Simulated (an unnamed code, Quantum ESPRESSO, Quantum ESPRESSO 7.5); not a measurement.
# Y2CO2 MXene, 1 layer: response to a perpendicular field

How does Y2CO2 MXene, 1 layer respond to a gate-like field without added charge?

Calculated with Quantum ESPRESSO 7.5; plane-wave DFT, PBE, SG15 norm-conserving pseudopotentials (geometry and cross-check by the unnamed code with PAW datasets; geometry under PBE).

## 1. The structure

The cell holds 5 atoms: 2 O, 2 Y and 1 C. Its edges and angles: a = 3.478 Å, b = 3.478 Å, c = 22.263 Å, α = 90.0°, β = 90.0°, γ = 120.0°. It derives from Y2CO2. Vacuum lies along c.

## 2. Relaxation with the unnamed code

A relaxation in the unnamed code fixes the structure of this slab for the runs on it.

The input, input.yaml:

```yaml
crystal:
  lattice:
    - [3.47776, 0.0, 0.0]
    - [-1.73888, 3.0118285083, 0.0]
    - [0.0, 0.0, 22.2626329535]
  atoms:
    - { symbol: O, position: [0.3333333333, 0.6666666667, 0.3818056929] }
    - { symbol: "Y", position: [0.6666666667, 0.3333333333, 0.4383616734] }
    - { symbol: C, position: [0.0, 0.0, 0.5] }
    - { symbol: "Y", position: [0.3333333333, 0.6666666667, 0.5616383266] }
    - { symbol: O, position: [0.6666666667, 0.3333333333, 0.6181943071] }
kpoints:
  mp_grid: { grid: [12, 12, 1] }
hamiltonian:
  xc: pbe
scf:
  occupations: { method: fermi_dirac, width: 0.05 }
  convergence: { dr2_threshold: 1.0e-08 }
efield:
  axis: 3
  dipole_correction: true
  ramp_position: 0.97
  ramp_width: 0.04
relax:
  f_tol: 0.01
  cell: { fix: [c, alpha, beta] }
output:
  write_potential: true
  write_density: true
  volumetric_format: npy
```

On the command line:

```console
dft run input.yaml --threads 4 --pin off --max-ram 16384MiB --backend cpu --events-out ev --progress --plain --runs-dir out
```

Numbers of over 12 decimals in the logs are rounded to 6 here.

Log:

```text
Warning: relax.cell: scf.convergence.dr2_threshold = 1e-8 eV is looser than the 5e-10 eV advised for a relaxation that steers and ends on the stress (1e-10 eV for each atom of the cell: 5). What an SCF threshold leaves in a stress goes as its square root, and in the free energy as the threshold itself, and one threshold admits the most on a small cell: [figures from the program's tests cut] Set scf.convergence.dr2_threshold to 5e-10 eV or tighter. The threshold is an SCF's pass mark: one that does not reach it within its budget of iterations ends unconverged, or closes short of it on a stop that the run arms, and scf.convergence.dr2_threshold's page says what that costs each kind of run
Engine: dft, aarch64-unknown-linux-gnu
Pseudopotentials: kind: paw
Pseudopotential: O, paw, valence charge 6, recommended cutoff 420 eV (normal), O.paw
Pseudopotential: Y, paw, valence charge 11, recommended cutoff 420 eV (normal), Y.paw
Pseudopotential: C, paw, valence charge 4, recommended cutoff 420 eV (normal), C.paw
Functional definition: PBE
  parameter kappa = 0.804
  parameter beta = 0.066725
  exchange = pbe_x(kappa = kappa, mu = beta*pi^2/3)
  correlation = pbe_c(beta = beta)
Crystal: 5 atoms, lattice volume = 233.188 Å³
Basis set: ecut = 420 eV, 4521 PW (Γ), exchange–correlation on 48×48×300 points (8 copies of the dense FFT grid, shifted against one another)
Bands: 24, of which v1, the nominal top of the filled ones, is band 19 counted from 1 (18 counted from 0)
Symmetry: 6 space group operations
k-points: 19 of 144 (time reversal used)
Non-local potential: O, projectors of the file, l = 0: 2, l = 1: 2, l = 2: 1
Non-local potential: Y, projectors of the file, l = 0: 3, l = 1: 2, l = 2: 2, l = 3: 1
Non-local potential: C, projectors of the file, l = 0: 2, l = 1: 2, l = 2: 1
PAW form: soft (Blöchl's): semilocal exchange-correlation on the pseudo side does not see the compensation charge
PAW one-centre angular grid: O, 110 points (default); XC on 64 Gauss nodes
PAW one-centre angular grid: Y, 590 points (default); XC on 64 Gauss nodes
PAW one-centre angular grid: C, 110 points (default); XC on 64 Gauss nodes
Initial density: superposition of atomic densities (neutral atoms: chi_scale 0, normalization atom), corrected by the library's trained network
Initial wavefunctions: pseudopotential atomic-orbital guess
Functional: x = pbe(κ = 0.804, μ = 0.219515), c = pbe(β = 0.066725)
SCF iter   1: F=—  HF=-9084.355401 eV  |F-HF|=—  |Δ(HF+E_count)|=         —  Δρ=3.40e-3  dr2=7.45e-2  ethr=1.77e-3  p=0.000 e·Å  D=2.79e-5 V/Å  ΔV_dip=-0.00 eV  dr2_dipole=8.59e-7  V_vac-E_F(+/−)=8.49/8.50 eV  ⟨swp⟩=7.8  Hψ=2525  notcnv=0
efield: sawtooth ramp at fractional position 0.9700 (set: `efield.ramp_position`, or a place that a band, a saddle search or an elastic batch's reference lends), width 0.0400; the density the first Hamiltonian is built on has a dipole p = 0.000 e·Å; the dipole correction subtracts the counter field D = 2.79e-5 V/Å, which shifts the + side's vacuum level by -0.00 eV against the − side's; the planar-averaged density in the ramp window peaks in size at 6.6e-6 e/Å³
preconditioner: auto → LDOS  [metal: Δε(μ)=0.040 eV  Ē_g=14.239 eV  σ=0.050 eV  W_gap=0.19  n_scr=14 (ndim 8)  ℏωp=14.2 eV  f_vac=0.649  D(μ)=6.93/eV (n_scr^D=58)  β→1.0]
SCF iter   2: F=—  HF=-9084.353456 eV  |F-HF|=—  |Δ(HF+E_count)|=   1.95e-3  Δρ=1.74e-3  dr2=2.44e-2  ethr=1.96e-4  p=-0.000 e·Å  D=-2.44e-5 V/Å  ΔV_dip=0.00 eV  dr2_dipole=5.66e-8  V_vac-E_F(+/−)=8.24/8.23 eV  ⟨swp⟩=2.1  Hψ=672  notcnv=0
SCF iter   3: F=—  HF=-9084.352347 eV  |F-HF|=—  |Δ(HF+E_count)|=   1.11e-3  Δρ=1.17e-3  dr2=5.34e-3  ethr=6.41e-5  p=0.000 e·Å  D=1.61e-5 V/Å  ΔV_dip=-0.00 eV  dr2_dipole=9.61e-9  V_vac-E_F(+/−)=8.20/8.20 eV  ⟨swp⟩=1.9  Hψ=707  notcnv=0
SCF iter   4: F=—  HF=-9084.351746 eV  |F-HF|=—  |Δ(HF+E_count)|=   6.01e-4  Δρ=4.40e-4  dr2=1.27e-3  ethr=1.40e-5  p=0.000 e·Å  D=9.80e-7 V/Å  ΔV_dip=-0.00 eV  dr2_dipole=1.60e-8  V_vac-E_F(+/−)=8.18/8.18 eV  ⟨swp⟩=2.8  Hψ=799  notcnv=0
SCF iter   5: F=—  HF=-9084.351640 eV  |F-HF|=—  |Δ(HF+E_count)|=   1.05e-4  Δρ=2.01e-4  dr2=1.20e-4  ethr=3.34e-6  p=-0.000 e·Å  D=-8.95e-7 V/Å  ΔV_dip=0.00 eV  dr2_dipole=8.39e-9  V_vac-E_F(+/−)=8.18/8.18 eV  ⟨swp⟩=1.1  Hψ=472  notcnv=0
SCF iter   6: F=—  HF=-9084.351657 eV  |F-HF|=—  |Δ(HF+E_count)|=   1.66e-5  Δρ=8.17e-5  dr2=2.10e-5  ethr=3.17e-7  p=0.000 e·Å  D=1.59e-6 V/Å  ΔV_dip=-0.00 eV  dr2_dipole=1.43e-10  V_vac-E_F(+/−)=8.18/8.18 eV  ⟨swp⟩=2.1  Hψ=634  notcnv=0
SCF iter   7: F=—  HF=-9084.351703 eV  |F-HF|=—  |Δ(HF+E_count)|=   4.59e-5  Δρ=1.96e-5  dr2=6.91e-7  ethr=5.53e-8  p=0.000 e·Å  D=1.09e-6 V/Å  ΔV_dip=-0.00 eV  dr2_dipole=1.51e-10  V_vac-E_F(+/−)=8.18/8.18 eV  ⟨swp⟩=2.1  Hψ=649  notcnv=0
SCF iter   8: F=—  HF=-9084.351740 eV  |F-HF|=—  |Δ(HF+E_count)|=   3.70e-5  Δρ=3.48e-6  dr2=1.68e-8  ethr=1.82e-9  p=0.000 e·Å  D=4.66e-7 V/Å  ΔV_dip=-0.00 eV  dr2_dipole=1.43e-11  V_vac-E_F(+/−)=8.18/8.18 eV  ⟨swp⟩=2.2  Hψ=830  notcnv=0
SCF iter   9: F=-9084.351740 eV  HF=-9084.351740 eV  |F-HF|=2.52e-9  |Δ(HF+E_count)|=   1.16e-7  Δρ=5.98e-7  dr2=8.72e-10  ethr=2.63e-11  p=0.000 e·Å  D=6.27e-7 V/Å  ΔV_dip=-0.00 eV  dr2_dipole=6.49e-12  V_vac-E_F(+/−)=8.18/8.18 eV  ⟨swp⟩=9.7  Hψ=3342  notcnv=0
SCF 1 converged in 9 iterations: F = -9084.351740 eV  dr2 = 8.72e-10
  greatest PAW one-centre occupation: 0.993 electrons in one spin orbital (limit 2), on the Y atom at site 3 (counted from 0), in its partial waves of l = 0
relax step   1: F+E_penalty+E_count = -9084.35174010 eV  Δ(F+E_penalty+E_count) = +0.000e0 eV  max|allowed force component| = 5.275e0 eV/Å  Δτ_max = 0.0000 Å  P = +0.819 GPa  Ω = 233.188 Å³  fix = [c, alpha, beta]  reactions: c -0.588 GPa  (9 SCF iters, accepted)
Crystal: 5 atoms, lattice volume = 235.462 Å³
Basis set: ecut = 420 eV, 4569 PW (Γ), exchange–correlation on 48×48×300 points (8 copies of the dense FFT grid, shifted against one another)
Initial density: handed on by an earlier stage of this run
Initial wavefunctions: those handed on with the density
SCF iter   1: F=—  HF=-9086.940346 eV  |F-HF|=—  |Δ(HF+E_count)|=         —  Δρ=3.34e-2  dr2=4.35e0  ethr=3.10e-3  p=0.000 e·Å  D=6.22e-7 V/Å  ΔV_dip=-0.00 eV  dr2_dipole=2.64e-11  V_vac-E_F(+/−)=7.50/7.50 eV  ⟨swp⟩=12.1  Hψ=2677  notcnv=0
[...]
relax step   4: F+E_penalty+E_count = -9086.73637033 eV  Δ(F+E_penalty+E_count) = -7.523e-2 eV  max|allowed force component| = 1.492e-1 eV/Å  Δτ_max = 0.0813 Å  P = +0.298 GPa  Ω = 240.809 Å³  energy of the carried Pulay correction = -5.692e-3 eV  fix = [c, alpha, beta]  reactions: c +0.586 GPa  (10 SCF iters, accepted)
[...]
relax step   5: F+E_penalty+E_count = -9086.75125720 eV  Δ(F+E_penalty+E_count) = -1.489e-2 eV  max|allowed force component| = 4.917e-2 eV/Å  Δτ_max = 0.0677 Å  P = +0.060 GPa  Ω = 239.204 Å³  energy of the carried Pulay correction = -4.508e-3 eV  fix = [c, alpha, beta]  reactions: c +0.001 GPa  (10 SCF iters, accepted)
[...]
relax step   6: F+E_penalty+E_count = -9086.75132096 eV  Δ(F+E_penalty+E_count) = -6.376e-5 eV  max|allowed force component| = 4.520e-3 eV/Å  Δτ_max = 0.0048 Å  P = -0.007 GPa  Ω = 239.678 Å³  energy of the carried Pulay correction = -4.858e-3 eV  fix = [c, alpha, beta]  reactions: c -0.026 GPa  (7 SCF iters, accepted)
Initial wavefunctions: pseudopotential atomic-orbital guess (no wavefunctions were taken with the density)
iter 1 solved again at ethr=2.22e-7 eV; its pass at ethr=3.10e-3 eV (dr2=8.44e-5 eV) is discarded
SCF iter   1: F=—  HF=-9086.756422 eV  |F-HF|=—  |Δ(HF+E_count)|=         —  Δρ=1.28e-4  dr2=5.28e-6  ethr=2.22e-7  p=0.000 e·Å  D=7.36e-7 V/Å  ΔV_dip=-0.00 eV  dr2_dipole=7.76e-13  V_vac-E_F(+/−)=5.70/5.70 eV  ⟨swp⟩=4.1  Hψ=3606  notcnv=0
efield: sawtooth ramp at fractional position 0.9700 (set: `efield.ramp_position`, or a place that a band, a saddle search or an elastic batch's reference lends), width 0.0400; the density the first Hamiltonian is built on has a dipole p = 0.000 e·Å; the dipole correction subtracts the counter field D = 7.36e-7 V/Å, which shifts the + side's vacuum level by -0.00 eV against the − side's; the planar-averaged density in the ramp window peaks in size at 2.8e-6 e/Å³
preconditioner: auto → LDOS  [metal: Δε(μ)=0.015 eV  Ē_g=14.732 eV  σ=0.050 eV  W_gap=0.08  n_scr=14 (ndim 8)  ℏωp=14.0 eV  f_vac=0.642  D(μ)=4.45/eV (n_scr^D=12)  β→1.0]
SCF iter   2: F=—  HF=-9086.757104 eV  |F-HF|=—  |Δ(HF+E_count)|=   6.82e-4  Δρ=4.40e-5  dr2=2.97e-6  ethr=1.39e-8  p=0.000 e·Å  D=3.73e-7 V/Å  ΔV_dip=-0.00 eV  dr2_dipole=7.89e-13  V_vac-E_F(+/−)=5.70/5.70 eV  ⟨swp⟩=2.7  Hψ=930  notcnv=0
SCF iter   3: F=—  HF=-9086.757100 eV  |F-HF|=—  |Δ(HF+E_count)|=   3.91e-6  Δρ=6.19e-6  dr2=1.35e-7  ethr=7.81e-9  p=0.000 e·Å  D=4.47e-7 V/Å  ΔV_dip=-0.00 eV  dr2_dipole=4.24e-13  V_vac-E_F(+/−)=5.70/5.70 eV  ⟨swp⟩=2.0  Hψ=663  notcnv=0
SCF iter   4: F=—  HF=-9086.757103 eV  |F-HF|=—  |Δ(HF+E_count)|=   3.40e-6  Δρ=3.95e-6  dr2=5.04e-8  ethr=3.56e-10  p=0.000 e·Å  D=5.00e-7 V/Å  ΔV_dip=-0.00 eV  dr2_dipole=2.26e-13  V_vac-E_F(+/−)=5.70/5.70 eV  ⟨swp⟩=2.0  Hψ=768  notcnv=0
SCF iter   5: F=—  HF=-9086.757103 eV  |F-HF|=—  |Δ(HF+E_count)|=   6.61e-8  Δρ=2.63e-6  dr2=3.21e-8  ethr=1.33e-10  p=0.000 e·Å  D=5.19e-7 V/Å  ΔV_dip=-0.00 eV  dr2_dipole=1.32e-13  V_vac-E_F(+/−)=5.70/5.70 eV  ⟨swp⟩=1.6  Hψ=658  notcnv=0
SCF iter   6: F=-9086.757103 eV  HF=-9086.757103 eV  |F-HF|=1.03e-8  |Δ(HF+E_count)|=   5.20e-8  Δρ=1.03e-6  dr2=4.56e-9  ethr=2.63e-11  p=0.000 e·Å  D=5.49e-7 V/Å  ΔV_dip=-0.00 eV  dr2_dipole=6.76e-14  V_vac-E_F(+/−)=5.70/5.70 eV  ⟨swp⟩=8.7  Hψ=3190  notcnv=0
SCF 7 converged in 6 iterations: F = -9086.757103 eV  dr2 = 4.56e-9
relax step   7: F+E_penalty+E_count = -9086.75710349 eV  Δ(F+E_penalty+E_count) = -5.783e-3 eV  max|allowed force component| = 4.175e-3 eV/Å  Δτ_max = 0.0000 Å  P = +0.034 GPa  Ω = 239.678 Å³  fix = [c, alpha, beta]  reactions: c +0.002 GPa  stress off target by 4.98e-2 GPa on what of the cell is left free  SCF on the basis re-selected at this cell (its energy is not comparable with the rows above)  (6 SCF iters)
basis re-selected at this cell: Δ(F+E_penalty+E_count) = -5.783e-3 eV, ΔP = +0.041 GPa vs the last step (what re-selecting the basis moved, of the pressure what is left beyond the Pulay correction that the steps carried, after the strain that the cell walked since its last selection, with what the two solves' SCF thresholds leave and, on support functions, any second-order correction that the steps lacked; it is no m [...]
WARN: The output density's exchange-correlation potential varies sharply where the density is thin. Do not read a vacuum level from v_tot or v_xc, or from such a field of the output density. On a cell that repeats whose density bears no net charge and no dipole along the vacuum's axis use v_es (v_loc + v_h of the components); under efield.dipole_correction with no amplitude use v_es + v_field, which holds any externa [...]
SCF converged after 6 iterations
Free energy (F): -9086.757103 eV
Harris-Foulkes:  -9086.757103 eV  (|F-HF|=1.03e-8)
Internal energy: -9086.722187 eV  (E = F + TS)
E sigma→0 (E₀):  -9086.739645 eV
Entropy (-TS):   -0.034916 eV (-6.983 meV/atom)
Fermi energy:    -1.020058 eV
Dipole field:    D = 0.000001 V/Å  (p = 0.000001 e·Å, saw-weighted, corrected)
Work function:   Φ+ = 5.7017 eV   Φ− = 5.7017 eV
Levels:          The Fermi level and band energies are counted from a zero that moves with the ramp; work functions are not
--- Per-component energies (eV) ---
  E_band       = -564.693919
  E_kinetic    = 1044.997286
  E_local      = -23242.042894  (includes V_loc(G=0)·N_el)
  E_nonlocal   = 222.665331
  E_hartree    = 11119.580692
  E_xc         = -542.992118
  E_vxc        = -646.694542  (∫ρ·V_xc dr)
  E_paw        = -6064.689904  (= ΣΔE_a)
  E_vpaw       = -182.783906  (= ΣTr[D̂ρ^β])
  E_aug_tail   = 0.004884  (compensation charges beyond the density's cutoff)
  E_efield     = 0.000000  (sawtooth field / dipole correction)
  E_vefield    = -0.000007  (∫n·V_field dr)
  E_ewald      = 8375.754536
  E_smearing   = -0.034916  (= −TS)
  E_closure    = 0.000000  (closes the sum)
  Σ components = -9086.757103   (vs F -9086.757103, Δ=0.00e0)
--- Forces (eV/Å), atoms counted from 1 ---
  atom   1  O      0.00000000    -0.00000000     0.00220482
  atom   2  Y      0.00000000     0.00000000    -0.00417505
  atom   3  C      0.00000000    -0.00000000     0.00000020
  atom   4  Y     -0.00000000    -0.00000000     0.00417482
  atom   5  O      0.00000000     0.00000000    -0.00220475
  max |Σ_I F_I| component: 3.87e-8 eV/Å
--- Stress (GPa, compression-positive) ---
        0.049767      -0.000000       0.000000
       -0.000000       0.049767       0.000000
        0.000000       0.000000       0.002258
  P = ⅓ Tr σ = 0.0339 GPa (0.339 kbar)
--- Band table (eV; the first three rows and the last of 19) ---
  k-point 0: bands = [... 15 lower, -3.9553, -3.4856, -1.3339, 0.1664, 0.1664, 3.2819, 3.5366, 3.7854, ... 1 higher]
  k-point 1: bands = [... 15 lower, -3.7819, -3.4499, -1.2245, -0.1742, 0.0646, 3.3362, 3.6009, 3.8178, ... 1 higher]
  k-point 2: bands = [... 15 lower, -3.6008, -3.3467, -1.0340, -0.9102, -0.1716, 3.2277, 3.8309, 3.9666, ... 1 higher]
  k-point 18: bands = [... 15 lower, -3.1751, -3.1751, -1.7605, -1.7605, -1.7586, 2.9875, 3.8402, 4.3659, ... 1 higher]
--- Relaxed structure (6 steps of the walk, 6 accepted, 1 SCFs on fresh bases) ---
  F+E_penalty+E_count = -9086.75710349 eV   max|allowed force component| = 4.175e-3 eV/Å   (the final SCF, on the basis selected at the relaxed cell)
  cell:  # Å, volume = 239.6780 Å³
    - [3.525823, 0.0, 0]
    - [-1.762911, 3.053452, 0]
    - [0, 0, 22.2626329535]
  atoms:
    - { symbol: O, position: [0.333333, 0.666667, 0.386372] }
    - { symbol: Y, position: [0.666667, 0.333333, 0.419894] }
    - { symbol: C, position: [0, 0, 0.500000] }
    - { symbol: Y, position: [0.333333, 0.666667, 0.580106] }
    - { symbol: O, position: [0.666667, 0.333333, 0.613628] }
```

Wall time 20 s (4 threads of Arm Neoverse V1, shared host); peak memory 0.54 GiB.

Relaxation path:

```csv
step,energy less that of the first step (eV),largest force component (eV/Å),pressure (GPa),volume (Å³)
1,0.0000,5.2748,0.82,233.19
2,-1.9066,2.3207,0.32,235.46
3,-2.3094,0.6358,1.83,237.90
4,-2.3846,0.1492,0.30,240.81
5,-2.3995,0.0492,0.06,239.20
6,-2.3996,0.0045,-0.01,239.68
7*,-2.4054,0.0042,0.03,239.68
```

Relaxation steps marked * repeat the geometry before them on a plane-wave basis chosen anew for their cell, so energy and pressure can jump there.

```csv
cell as run,before,after,change
a (Å),3.478,3.526,+1.4 %
b (Å),3.478,3.526,+1.4 %
```

The atoms that moved most (Å, along periodic axes as changes of fractional coordinates times the final cell, across vacuum about the mean position):

```csv
atom,dx,dy,dz,length
Y4,0.000,0.000,0.411,0.411
Y2,0.000,0.000,-0.411,0.411
O1,0.000,0.000,0.102,0.102
O5,0.000,0.000,-0.102,0.102
```

Final coordinates:

```xyz
5
Lattice="3.5258 0.0000 0.0000 -1.7629 3.0535 0.0000 0.0000 0.0000 22.2626" Properties=species:S:1:pos:R:3
O     0.0000    2.0356    8.6017
Y     1.7629    1.0178    9.3479
C     0.0000    0.0000   11.1313
Y     0.0000    2.0356   12.9147
O     1.7629    1.0178   13.6610
```

Read from the output:

| Quantity | Value |
| --- | --- |
| free energy | -9086.7571 eV |
| energy at zero smearing | -9086.7396 eV |
| smearing term TS | 0.03492 eV |
| Fermi energy | -1.020 eV |
| symmetry operations | 6 |
| work function of the upper face | 5.702 eV |
| work function of the lower face | 5.702 eV |
| dipole along the normal | 1.15e-6 e·Å |

(Part 1 of 6 ends here.)

[Logs are printed without paths, hosts, clocks, repeated set-up lines and the standing remarks that a program may print on its own settings, such as how far it seeks lower states.]

[Hosts, paths, dates, database ids (printed as entryN), source tags and the programs' standing remarks are cut or masked in the printed files.]

[Maps of the electrostatic potential energy from the unnamed code leave out the sawtooth potential of an applied field or a dipole correction, so their vacuum need not be flat; planar profiles and work functions include it.]
